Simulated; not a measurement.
## CrGe2N4 monolayer in a perpendicular field

The cell holds 7 atoms: 4 N, 2 Ge and 1 Cr. Cell: a = 2.941 Å, b = 2.941 Å, c = 25.349 Å, α = 90.0°, β = 90.0°, γ = 120.0°. Vacuum lies along c.

```
method                                                   : plane-wave DFT, PBE-D3(BJ), built-in PAW (set soft_1); PAW set soft_1 (and 5 further levels or steps)
program                                                  : unnamed code
settings of one run                                      : cutoff 420 eV, 18×18×1 k-mesh, smearing width 0.02585 eV, 1 layers, stack CrGe2N4 monolayer, PAW set soft 1
cost                                                     : 13 runs, 12 min in all on 4 threads of Arm Neoverse N1, shared host (the runs of this entry)
notes                                                    : The program’s warnings: xc potential rough in thin density. Semilocal functionals give gaps that are too small, and excitons are not included. The main runs have no spin polarisation; a magnetic state could lie lower and would change these results. The field series itself is without spin-orbit coupling. The outer anions sit over the metal atoms, one of several polytypes of such layers and not the lowest for every compound.
gap without field                                        : 0.215 eV
ionisation energy, upper face                            : 5.87 eV
electron affinity, upper face                            : 5.65 eV
equivalent conductor thickness, atoms held               : 8.29 Å
equivalent conductor thickness, atoms relaxed            : 8.69 Å
largest split over 2k that stays linear in k at -0.2 V/Å : 0 eV Å
```

The induced dipole equals that of a perfect conductor 8.29 Å thick, while the outer atoms lie 7.35 Å apart; an out-of-plane ε follows only once a thickness t is chosen, by 1 − 1/ε = 8.29 Å / t. The gap stays within 0.01 eV of 0.21 eV over the fields run, up to 0.25 V/Å in size.

[Logs are printed without paths, hosts, clocks, repeated set-up lines and the standing remarks that a program may print on its own settings, such as how far it seeks lower states.]

[Hosts, paths, dates, database ids (printed as entryN), source tags and the programs' standing remarks are cut or masked in the printed files.]

[Maps of the electrostatic potential energy from the program leave out the sawtooth potential of an applied field or a dipole correction, so their vacuum need not be flat; planar profiles and work functions include it.]
